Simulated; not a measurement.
# Hybrid functionals on random alloy of the tetragonal HfO2-TiO2 line, x = 0.3125 (96 atoms), part 2 of 3

Aim: see how levels and forces of random alloy of the tetragonal HfO2-TiO2 line, x = 0.3125 (96 atoms) change from semilocal to hybrid functionals, and at what cost.

Kohn-Sham DFT, PBE, PAW (set soft_2), plane waves.

The cell: 22 Hf, 64 O and 10 Ti. The host structure and its lattice constant were typed by rule, without a check against the phase diagram. The Brillouin zone is sampled at Γ only, in a cell whose shortest periodic width is 10 Å. The levels lack spin–orbit coupling.

So far. Step 2 (Plane-wave single point): The r.m.s. force component of 0.70 eV/Å and the pressure of 3.5 GPa set the scale for the differences below.

## (3) Functional HSE06

HSE06 mixes in a quarter of exact exchange at short range, which counters self-interaction, at a higher cost.

This step: Kohn-Sham DFT, HSE06, PAW (set soft_2), plane waves.

File input.yaml:

```yaml
crystal:
  lattice:
    - [9.99514, 0.0, 0.0]
    - [0.0, 9.99514, 0.0]
    - [0.0, 0.0, 10.2963]
  atoms:
    [... the 96 atom lines of step 2 ...]
kpoints:
  mp_grid: { grid: [1, 1, 1] }
hamiltonian:
  xc: hse06
scf:
  occupations: { method: gaussian, width: 0.05 }
output:
  forces: true
  stress: true
  populations: true
  dos:
    method: { smearing: { sigma: 0.08 } }
    de: 0.1
    projected: { site_lists: { Hf: [Hf], O: [O], Ti: [Ti] } }
  eigenvalues: true
```

On the command line:

```sh
> dft run input.yaml --threads 4 --pin off --max-ram 8192MiB --backend cpu --events-out ev --progress --plain --runs-dir out
```

Numbers of over 12 decimals in the logs are rounded to 6 here.

Log:

```text
Warning: output.stress: scf.convergence.dr2_threshold = 1e-7 eV (the SCF's general default) is looser than the 1.6e-9 eV advised for a printed stress (1e-10 eV for each atom of the cell: 96, of which 16 are counted). What an SCF threshold leaves in a stress goes as its square root, and in the free energy as the threshold itself, and one threshold admits the most on a small cell: [...]
Warning: output.stress: scf.exx.energy_threshold = 1e-6 eV is looser than the 1.6e-7 eV advised for a stress under a hybrid functional (1e-8 eV for each atom of the cell: 96, of which 16 are counted). Every SCF of the exchange loop can meet its threshold on dr2 while the loop round them stops early: [...]
exact exchange: scf.exx.singularity resolves to wigner_seitz, which cuts the screened interaction at the faces of the exchange supercell's Wigner-Seitz cell, so that each pair interacts once, at the shortest of its separations (the periodic images that this leaves out come, [...]
[...]
Crystal: 96 atoms, lattice volume = 1028.629 Å³
Basis set: ecut = 420 eV, 20087 PW (Γ), exchange–correlation on 144×144×144 points (8 copies of the dense FFT grid, shifted against one another)
Bands: 646, of which v1, the nominal top of the filled ones, is band 538 counted from 1 (537 counted from 0)
Symmetry: 1 space group operations
[...]
k-points: 1
[...]
SCF iter   1: F=—  HF=-407328.548568 eV  |F-HF|=—  |Δ(HF+E_count)|=         —  Δρ=4.32e-3  dr2=1.19e-1  ethr=1.77e-3  ⟨swp⟩=7.0  Hψ=2546  notcnv=0
[...]
SCF iter   5: F=—  HF=-407328.573970 eV  |F-HF|=—  |Δ(HF+E_count)|=   1.46e-3  Δρ=4.74e-4  dr2=1.70e-3  ethr=1.32e-6  ⟨swp⟩=4.0  Hψ=1312  notcnv=0  defer=6
SCF iter   6: F=-407328.574063 eV  HF=-407328.574165 eV  |F-HF|=1.02e-4  |Δ(HF+E_count)|=   1.95e-4  Δρ=1.92e-4  dr2=2.87e-4  ethr=1.58e-7  ⟨swp⟩=5.0  Hψ=1457  notcnv=0  defer=6
SCF 1 stopped early in 6 iterations: F = -407328.574063 eV  dr2 = 2.87e-4
[...]
Exchange kernel: α = 0.2500, screened, ω = 0.2079 Å⁻¹, Wigner–Seitz truncation, v(0) = 910.2153 eV·Å³, q-mesh 1×1×1, nearest image of the exchange supercell L = 10.00 Å, pair-density grid 48×48×54, without the augmentation charges, whose exchange is taken in its separable form (sized by the pseudopotential files, [...]
Frozen-core exchange: fock
SCF iter   1: F=—  HF=-407326.725117 eV  |F-HF|=—  |Δ(HF+E_count)|=         —  Δρ=2.79e-2  dr2=1.29e1  ethr=2.67e-7  ⟨swp⟩=7.0  Hψ=3490  notcnv=0
[...]
iter 10 solved again at ethr=1.15e-9 eV; its pass at ethr=1.58e-8 eV (dr2=1.24e-5 eV) is discarded
SCF iter  10: F=-407323.551826 eV  HF=-407323.551830 eV  |F-HF|=3.27e-6  |Δ(HF+E_count)|=   2.67e-5  Δρ=4.45e-5  dr2=1.44e-4  ethr=1.15e-9  ⟨swp⟩=6.0  Hψ=2666  notcnv=0  defer=13
SCF 2 stopped early in 10 iterations: F = -407323.551826 eV  dr2 = 1.44e-4
  Residual-converged pass: ⟨swp⟩=4.0  Hψ=1740  notcnv=0  max |occ|·‖R‖ = 6.4e-6 eV (tolerance 6.7e-6 eV)  dr2=1.44e-4  dr2_onsite=2.98e-6  max |Δocc| = 0.0e0
[...]
hybrid outer 1: dexx = +7.118e-1 eV, tail = 1.17e-2 eV
[...]
Frozen-core exchange: fock
SCF iter   1: F=—  HF=-407323.523239 eV  |F-HF|=—  |Δ(HF+E_count)|=         —  Δρ=1.62e-4  dr2=3.43e-4  ethr=5.46e-6  ⟨swp⟩=9.0  Hψ=1346  notcnv=0
[...]
SCF iter   9: F=—  HF=-407323.523318 eV  |F-HF|=—  |Δ(HF+E_count)|=   5.12e-8  Δρ=1.37e-6  dr2=2.24e-8  ethr=7.34e-12 (applied; sched 1.00e-12)  ⟨swp⟩=3.0  Hψ=1194  notcnv=0
SCF iter  10: F=-407323.523318 eV  HF=-407323.523318 eV  |F-HF|=3.61e-9  |Δ(HF+E_count)|=   3.84e-9  Δρ=7.75e-7  dr2=4.67e-9  ethr=7.39e-12 (applied; sched 1.00e-12)  ⟨swp⟩=7.0  Hψ=1201  notcnv=0
SCF 3 converged in 10 iterations: F = -407323.523318 eV  dr2 = 4.67e-9
[...]
hybrid outer 2: dexx = +5.993e-5 eV, tail = 1.19e-6 eV, Δε = 1.04e-2 eV (about 2.39e-4 eV left of the loop's levels), ΔF = 2.38e-2 eV/Å (tail 4.04e-3)
[...]
Frozen-core exchange: fock
SCF iter   1: F=—  HF=-407323.523312 eV  |F-HF|=—  |Δ(HF+E_count)|=         —  Δρ=3.67e-6  dr2=1.54e-7  ethr=5.55e-10  ⟨swp⟩=20.0  Hψ=1786  notcnv=0
[...]
SCF iter   4: F=-407323.523312 eV  HF=-407323.523312 eV  |F-HF|=3.26e-9  |Δ(HF+E_count)|=   4.52e-8  Δρ=6.35e-7  dr2=3.82e-9  ethr=8.08e-12 (applied; sched 1.00e-12)  ⟨swp⟩=3.0  Hψ=1260  notcnv=0
SCF 4 converged in 4 iterations: F = -407323.523312 eV  dr2 = 3.82e-9
[...]
hybrid SCF converged: 3 outer / 24 inner (+6 warm-up), last move |dexx| = 5.13e-8 eV, tail = 1.29e-8 eV
Stability not checked: this state was not tested for a lower state beside it, because the functional holds exact exchange (a hybrid, or Hartree-Fock), whose exchange loop this test does not read (fock_operator; see scf.lower_state_search)
Free energy (F): -407323.523312 eV
Frozen-core exchange: fock
[...]
Internal energy: -407323.523312 eV  (E = F + TS)
E sigma→0 (E₀):  -407323.523312 eV
Fermi energy:    14.418600 eV
[...]
Σ components = -407323.523312   (vs F -407323.523312, Δ=0.00e0)
--- Forces (eV/Å), atoms counted from 1 ---
  atom   1  Hf    -0.69794199     0.06429039     0.12708085
  atom   2  Hf    -0.04980996    -0.34191956     0.86290428
  atom   3  O     -0.27867446     0.69861629    -0.51500007
  atom   4  O     -0.37067543    -0.70403053     0.59627825
[...]
atom  96  O     -1.43102341    -1.06236949    -0.55035943
  max |Σ_I F_I| component: 6.60e-5 eV/Å
--- Stress (GPa, compression-positive) ---
       -3.418132       0.114783       0.196647
        0.114783      -3.292128       0.029076
        0.196647       0.029076      -3.878924
  P = ⅓ Tr σ = -3.5297 GPa (-35.297 kbar)
--- Band table (eV) ---
[...]
--- Löwdin populations: 96 sites ---
  site symbol       q [e]
     0     Hf     24.4455
     1     Hf     24.4517
     2      O      6.7315
[...]
95      O      6.7150
  spilling = 0.003139 (of n_electrons = 1076.000000)
```

The job ended after 4 min (4 threads of AMD EPYC 9B45 (Zen 5), shared host; peak memory 5 GiB).

The program notes that the exchange threshold is loose for the stress and the SCF threshold is loose for the stress.

Forces differ from the reference by 81 meV/Å r.m.s., 12 % of their size; the pressure by -7.1 GPa and the gap by +1.5 eV. It took 4 min and 30 cycles; the reference's time can't be set against it, since the two runs asked for unlike analyses.

Read from the output:

- free energy: -407323.5233 eV
- free energy per atom: -4242.9534 eV/atom
- SCF cycles: 30
- pressure: -3.53 GPa
- r.m.s. force component: 0.7704 eV/Å
- longest force: 2.673 eV/Å
- Fermi energy: 14.42 eV
- gap (highest filled to lowest empty level): 3.6 eV
- spilling of the projection: 0.003139

Length of the force by element:

| element | coordination | atoms | mean length of the force (eV/Å) | spread | least | most |
| --- | --- | --- | --- | --- | --- | --- |
| Hf | all | 22 | 0.825 | 0.303 | 0.328 | 1.39 |
| O | all | 64 | 1.34 | 0.740 | 0.249 | 2.67 |
| Ti | all | 10 | 0.588 | 0.197 | 0.271 | 0.922 |

Löwdin charges by element (they lack the spilled electrons, 0.035 e an atom on average):

| element | coordination | atoms | mean charge (e) | spread | least | most |
| --- | --- | --- | --- | --- | --- | --- |
| Hf | all | 22 | 1.55 | 0.0085 | 1.54 | 1.57 |
| O | all | 64 | -0.734 | 0.0079 | -0.752 | -0.715 |
| Ti | all | 10 | 1.63 | 0.003 | 1.62 | 1.63 |

States in the cell by windows of 1 eV, zero at the Fermi level; the larger projections on atomic orbitals stand beside the total:

| from (eV) | to (eV) | total | O p | Hf d | Ti d | Hf f |
| --- | --- | --- | --- | --- | --- | --- |
| -18 | -15 | 0.0 | 0.0 | 0.0 | 0.0 | 0.0 |
| -15 | -14 | 308.0 | 0.8 | 0.1 | 0.0 | 306.3 |
| -14 | -9 | 0.0 | 0.0 | 0.0 | 0.0 | 0.0 |
| -9 | -8 | 3.9 | 2.5 | 0.8 | 0.2 | 0.0 |
| -8 | -7 | 14.4 | 10.5 | 2.3 | 0.5 | 0.0 |
| -7 | -6 | 75.9 | 56.1 | 12.8 | 4.6 | 0.1 |
| -6 | -5 | 64.3 | 49.5 | 6.4 | 3.8 | 0.1 |
| -5 | -4 | 87.4 | 73.5 | 5.7 | 3.7 | 0.2 |
| -4 | -3 | 57.4 | 49.4 | 3.3 | 2.6 | 0.1 |
| -3 | -2 | 67.5 | 60.8 | 2.8 | 2.3 | 0.1 |
| -2 | -1 | 13.3 | 12.8 | 0.1 | 0.2 | 0.0 |
| -1 | 1 | 0.0 | 0.0 | 0.0 | 0.0 | 0.0 |
| 1 | 2 | 11.1 | 0.6 | 0.2 | 10.2 | 0.0 |
| 2 | 3 | 36.4 | 3.8 | 0.8 | 30.6 | 0.0 |
| 3 | 4 | 45.7 | 8.0 | 3.4 | 31.4 | 0.0 |
| 4 | 5 | 9.7 | 2.0 | 2.8 | 4.4 | 0.0 |

The curve was stored every 0.10 eV, coarse against its broadening of 0.08 eV, so these counts are rough.

Between -26 and -18 eV lie 128 more states.

The stored curve holds about 820 of the 1076 electrons; the rest, give or take the few that broadening carries across the Fermi level, lie in deeper levels below its range.

The levels nearest the highest filled one (over half full), pooled over k-points and spins:

| level less the highest filled one (eV) | occupation |
| --- | --- |
| -0.143 | 2 |
| -0.135 | 2 |
| -0.0922 | 2 |
| -0.0689 | 2 |
| -0.0014 | 2 |
| 0 | 2 |
| 3.60 | 0 |
| 3.66 | 0 |
| 3.70 | 0 |
| 3.75 | 0 |
| 3.77 | 0 |
| 3.82 | 0 |

## (4) Functional r2SCAN (500 eV)

The meta-GGA r2SCAN uses the kinetic energy density as well as the density and its gradient. Besides, the cutoff goes from 420 to 500 eV.

This step: Kohn-Sham DFT, r2SCAN, PAW (set soft_2), plane waves.

input.yaml, as its differences from that of step 3:

```diff
@@ -10,3 +10,3 @@
 hamiltonian:
-  xc: hse06
+  xc: r2scan
 scf:
```

Log:

```text
[...]
Crystal: 96 atoms, lattice volume = 1028.629 Å³
Basis set: ecut = 500 eV, 26101 PW (Γ), exchange–correlation on 300×300×320 points (64 copies of the dense FFT grid, shifted against one another)
Bands: 646, of which v1, the nominal top of the filled ones, is band 538 counted from 1 (537 counted from 0)
Symmetry: 1 space group operations
[...]
k-points: 1
[...]
SCF iter   1: F=—  HF=-407728.462785 eV  |F-HF|=—  |Δ(HF+E_count)|=         —  Δρ=2.06e-2  dr2=5.77e0  dr2_τ=6.78e0  ethr=1.77e-3  ⟨swp⟩=5.0  Hψ=2034  notcnv=0  defer=49
[...]
SCF iter  11: F=—  HF=-407729.726442 eV  |F-HF|=—  |Δ(HF+E_count)|=   8.32e-9  Δρ=4.22e-6  dr2=2.02e-7  dr2_τ=2.36e-8  ethr=9.29e-12  ⟨swp⟩=11.0  Hψ=2892  notcnv=0
SCF iter  12: F=-407729.726442 eV  HF=-407729.726442 eV  |F-HF|=7.16e-9  |Δ(HF+E_count)|=   2.72e-8  Δρ=1.32e-6  dr2=1.69e-8  dr2_τ=2.68e-9  ethr=9.29e-12  ⟨swp⟩=3.0  Hψ=1704  notcnv=0
SCF 1 converged in 12 iterations: F = -407729.726442 eV  dr2 = 1.69e-8
[...]
SCF converged after 12 iterations
Free energy (F): -407729.726442 eV
[...]
Internal energy: -407729.726442 eV  (E = F + TS)
E sigma→0 (E₀):  -407729.726442 eV
Fermi energy:    14.480283 eV
[...]
Σ components = -407729.726442   (vs F -407729.726442, Δ=0.00e0)
--- Forces (eV/Å), atoms counted from 1 ---
  atom   1  Hf    -0.69759556     0.08028954     0.09286539
  atom   2  Hf    -0.03637512    -0.35842395     0.89587667
  atom   3  O     -0.30389407     0.66324570    -0.42277629
  atom   4  O     -0.37242504    -0.69540917     0.64352668
[...]
atom  96  O     -1.27771109    -0.92932188    -0.49936601
  max |Σ_I F_I| component: 4.92e-5 eV/Å
--- Stress (GPa, compression-positive) ---
       -2.334171       0.131161       0.213149
        0.131161      -2.215966       0.035729
        0.213149       0.035729      -2.667130
  P = ⅓ Tr σ = -2.4058 GPa (-24.058 kbar)
--- Band table (eV) ---
[...]
--- Löwdin populations: 96 sites ---
  site symbol       q [e]
     0     Hf     24.4945
     1     Hf     24.5002
     2      O      6.7066
[...]
95      O      6.6890
  spilling = 0.002832 (of n_electrons = 1076.000000)
```

The job ended after 24 s (4 threads; peak memory 3.6 GiB; 93 s of CPU time).

Forces differ from the reference by 40 meV/Å r.m.s., 5.8 % of their size; the pressure by -5.9 GPa and the gap by +0.33 eV. It took 24 s and 12 cycles; the reference's time can't be set against it, since the two runs asked for unlike analyses.

## (5) Functional LDA

LDA has no gradient correction and tends to overbind.

This step: Kohn-Sham DFT, LDA, PAW (set soft_2), plane waves.

input.yaml, as its differences from that of step 4:

```diff
@@ -10,3 +10,3 @@
 hamiltonian:
-  xc: r2scan
+  xc: lda
 scf:
```

Log:

```text
[...]
Crystal: 96 atoms, lattice volume = 1028.629 Å³
Basis set: ecut = 420 eV, 20087 PW (Γ)
Bands: 646, of which v1, the nominal top of the filled ones, is band 538 counted from 1 (537 counted from 0)
Symmetry: 1 space group operations
[...]
k-points: 1
[...]
SCF iter   1: F=—  HF=-400688.093936 eV  |F-HF|=—  |Δ(HF+E_count)|=         —  Δρ=2.21e-2  dr2=4.68e0  ethr=1.77e-3  ⟨swp⟩=5.0  Hψ=2205  notcnv=0  defer=45
[...]
SCF iter  12: F=—  HF=-400687.062335 eV  |F-HF|=—  |Δ(HF+E_count)|=   7.57e-9  Δρ=3.07e-6  dr2=1.10e-7  ethr=4.83e-11  ⟨swp⟩=2.0  Hψ=1063  notcnv=0  defer=96
SCF iter  13: F=-400687.062335 eV  HF=-400687.062335 eV  |F-HF|=2.74e-8  |Δ(HF+E_count)|=   6.29e-9  Δρ=1.81e-6  dr2=3.53e-8  ethr=9.29e-12  ⟨swp⟩=11.0  Hψ=2733  notcnv=0
SCF 1 converged in 13 iterations: F = -400687.062335 eV  dr2 = 3.53e-8
[...]
SCF converged after 13 iterations
Free energy (F): -400687.062335 eV
[...]
Internal energy: -400687.062335 eV  (E = F + TS)
E sigma→0 (E₀):  -400687.062335 eV
Fermi energy:    14.240884 eV
[...]
Σ components = -400687.062335   (vs F -400687.062335, Δ=0.00e0)
--- Forces (eV/Å), atoms counted from 1 ---
  atom   1  Hf    -0.63972472     0.06469727     0.05698124
  atom   2  Hf    -0.04023333    -0.34166386     0.83500429
  atom   3  O     -0.29215790     0.60592535    -0.33435571
  atom   4  O     -0.34010471    -0.63715358     0.62981636
[...]
atom  96  O     -1.18062712    -0.85656413    -0.50888618
  max |Σ_I F_I| component: 3.35e-5 eV/Å
--- Stress (GPa, compression-positive) ---
      -10.785446       0.106320       0.184615
        0.106320     -10.678055       0.022994
        0.184615       0.022994     -10.930869
  P = ⅓ Tr σ = -10.7981 GPa (-107.981 kbar)
--- Band table (eV) ---
[...]
--- Löwdin populations: 96 sites ---
  site symbol       q [e]
     0     Hf     24.6461
     1     Hf     24.6515
     2      O      6.6322
[...]
95      O      6.6172
  spilling = 0.002823 (of n_electrons = 1076.000000)
```

Elapsed: 12 s, on 4 threads; peak memory 1.9 GiB.

Forces differ from the reference by 69 meV/Å r.m.s., 9.9 % of their size; the pressure by -14 GPa and the gap by -0.070 eV.

## (6) Functional PBEsol

PBEsol restores the gradient expansion of exchange for slowly varying densities and usually gives shorter bonds in solids than PBE.

This step: Kohn-Sham DFT, PBEsol, PAW (set soft_2), plane waves.

input.yaml, as its differences from that of step 5:

```diff
@@ -10,3 +10,3 @@
 hamiltonian:
-  xc: lda
+  xc: pbesol
 scf:
```

Log:

```text
[...]
Crystal: 96 atoms, lattice volume = 1028.629 Å³
Basis set: ecut = 420 eV, 20087 PW (Γ), exchange–correlation on 144×144×144 points (8 copies of the dense FFT grid, shifted against one another)
Bands: 646, of which v1, the nominal top of the filled ones, is band 538 counted from 1 (537 counted from 0)
Symmetry: 1 space group operations
[...]
k-points: 1
[...]
SCF iter   1: F=—  HF=-403941.169614 eV  |F-HF|=—  |Δ(HF+E_count)|=         —  Δρ=1.94e-2  dr2=3.20e0  ethr=1.77e-3  ⟨swp⟩=5.0  Hψ=2205  notcnv=0  defer=44
[...]
SCF iter  11: F=—  HF=-403940.440202 eV  |F-HF|=—  |Δ(HF+E_count)|=   3.47e-7  Δρ=7.98e-6  dr2=7.64e-7  ethr=1.11e-10  ⟨swp⟩=2.0  Hψ=1088  notcnv=0  defer=96
SCF iter  12: F=-403940.440202 eV  HF=-403940.440202 eV  |F-HF|=1.87e-8  |Δ(HF+E_count)|=   1.64e-8  Δρ=2.67e-6  dr2=8.27e-8  ethr=9.29e-12  ⟨swp⟩=10.0  Hψ=3122  notcnv=0
SCF 1 converged in 12 iterations: F = -403940.440202 eV  dr2 = 8.27e-8
[...]
SCF converged after 12 iterations
Free energy (F): -403940.440202 eV
[...]
Internal energy: -403940.440202 eV  (E = F + TS)
E sigma→0 (E₀):  -403940.440202 eV
Fermi energy:    14.518404 eV
[...]
Σ components = -403940.440202   (vs F -403940.440202, Δ=0.00e0)
--- Forces (eV/Å), atoms counted from 1 ---
  atom   1  Hf    -0.65086001     0.07421792     0.07954155
  atom   2  Hf    -0.02449823    -0.36051523     0.86121096
  atom   3  O     -0.29615673     0.63492265    -0.42373164
  atom   4  O     -0.35840693    -0.65690335     0.57406818
[...]
atom  96  O     -1.20900208    -0.89539987    -0.46909655
  max |Σ_I F_I| component: 6.05e-5 eV/Å
--- Stress (GPa, compression-positive) ---
       -4.210329       0.126374       0.212866
        0.126374      -4.100094       0.035538
        0.212866       0.035538      -4.544823
  P = ⅓ Tr σ = -4.2851 GPa (-42.851 kbar)
--- Band table (eV) ---
[...]
--- Löwdin populations: 96 sites ---
  site symbol       q [e]
     0     Hf     24.6219
     1     Hf     24.6273
     2      O      6.6438
[...]
95      O      6.6285
  spilling = 0.002840 (of n_electrons = 1076.000000)
```

Wall time 14 s (4 threads); peak memory 2 GiB.

Forces differ from the reference by 34 meV/Å r.m.s., 4.8 % of their size; the pressure by -7.8 GPa and the gap by -0.023 eV.

## (7) Another setting: scf.eigensolver.kind = "davidson"

Changed here: scf.eigensolver.kind = "davidson".

This step: Kohn-Sham DFT, PBE, PAW (set soft_2), plane waves.

input.yaml, as its differences from that of step 6:

```diff
@@ -10,5 +10,6 @@
 hamiltonian:
-  xc: pbesol
+  xc: pbe
 scf:
   occupations: { method: gaussian, width: 0.05 }
+  eigensolver: { kind: davidson }
 output:
```

Log:

```text
[...]
Crystal: 96 atoms, lattice volume = 1028.629 Å³
Basis set: ecut = 420 eV, 20087 PW (Γ), exchange–correlation on 144×144×144 points (8 copies of the dense FFT grid, shifted against one another)
Bands: 646, of which v1, the nominal top of the filled ones, is band 538 counted from 1 (537 counted from 0)
Symmetry: 1 space group operations
[...]
k-points: 1
[...]
SCF iter   1: F=—  HF=-407328.409019 eV  |F-HF|=—  |Δ(HF+E_count)|=         —  Δρ=4.32e-3  dr2=1.19e-1  ethr=1.77e-3  ⟨swp⟩=7.0  Hψ=2527  notcnv=0
[...]
SCF iter  10: F=—  HF=-407328.439213 eV  |F-HF|=—  |Δ(HF+E_count)|=   3.32e-7  Δρ=6.37e-6  dr2=4.66e-7  ethr=1.24e-10  ⟨swp⟩=4.0  Hψ=1504  notcnv=0  defer=3
SCF iter  11: F=-407328.439213 eV  HF=-407328.439213 eV  |F-HF|=2.04e-9  |Δ(HF+E_count)|=   2.59e-8  Δρ=2.57e-6  dr2=6.98e-8  ethr=4.33e-11  ⟨swp⟩=4.0  Hψ=1288  notcnv=0  defer=3
SCF 1 converged in 11 iterations: F = -407328.439213 eV  dr2 = 6.98e-8
[...]
SCF converged after 11 iterations
Free energy (F): -407328.439213 eV
[...]
Internal energy: -407328.439213 eV  (E = F + TS)
E sigma→0 (E₀):  -407328.439213 eV
Fermi energy:    14.676197 eV
[...]
Σ components = -407328.439213   (vs F -407328.439213, Δ=0.00e0)
--- Forces (eV/Å), atoms counted from 1 ---
  atom   1  Hf    -0.67928006     0.08947970     0.09052129
  atom   2  Hf    -0.01062457    -0.38208959     0.90622964
  atom   3  O     -0.29875425     0.66465227    -0.50007514
  atom   4  O     -0.37826800    -0.68162814     0.54485373
[...]
atom  96  O     -1.24759305    -0.93614066    -0.44446509
  max |Σ_I F_I| component: 1.08e-4 eV/Å
--- Stress (GPa, compression-positive) ---
        3.671522       0.142442       0.235568
        0.142442       3.786977       0.046293
        0.235568       0.046293       3.158515
  P = ⅓ Tr σ = 3.5390 GPa (35.390 kbar)
--- Band table (eV) ---
[...]
--- Löwdin populations: 96 sites ---
  site symbol       q [e]
     0     Hf     24.5823
     1     Hf     24.5876
     2      O      6.6640
[...]
95      O      6.6473
  spilling = 0.002709 (of n_electrons = 1076.000000)
```

Wall time 21 s (4 threads); peak memory 2.5 GiB.

Forces differ from the reference by 0.011 meV/Å r.m.s., 0.0015 % of their size. It took 21 s and 11 cycles; the reference's time can't be set against it, since the two runs asked for unlike analyses.

## (8) The ladder side by side

Each row is set against the plane-wave reference (Kohn-Sham DFT, PBE, PAW (set soft_2), plane waves; r.m.s. force component 0.697 eV/Å). Energies are set beside the reference only for runs with its functional, potentials and electron count. Times are for 4 threads of AMD EPYC 9B45 (Zen 5), shared host. The reference's time includes grids, which some other runs skip.

| run | Δ force, r.m.s. (meV/Å) | share of r.m.s. force (%) | Δ energy (meV/atom) | Δ pressure (GPa) | Δ gap (eV) | cycles | time | host memory (GiB) |
| --- | --- | --- | --- | --- | --- | --- | --- | --- |
| reference | - | - | - | - | - | 11 | 12 s | 2.0 |
| functional HSE06 | 81.4 | 11.7 | - | -7.07 | 1.50 | 30 | 4 min | 5.0 |
| functional r2SCAN (500 eV) | 40.2 | 5.77 | - | -5.94 | 0.331 | 12 | 24 s | 3.6 |
| functional LDA | 69.3 | 9.94 | - | -14.3 | -0.0705 | 13 | 12 s | 1.9 |
| functional PBEsol | 33.6 | 4.82 | - | -7.82 | -0.0234 | 12 | 14 s | 2.0 |
| scf.eigensolver.kind = "davidson" | 0.011 | 0.0015 | 0 | 0 | 0 | 11 | 21 s | 2.5 |

[end of part 2 of 3]

[Logs are printed without paths, hosts, clocks, repeated set-up lines and the standing remarks that a program may print on its own settings, such as how far it seeks lower states.]

[Hosts, paths, dates, database ids (printed as entryN), source tags and the programs' standing remarks are cut or masked in the printed files.]
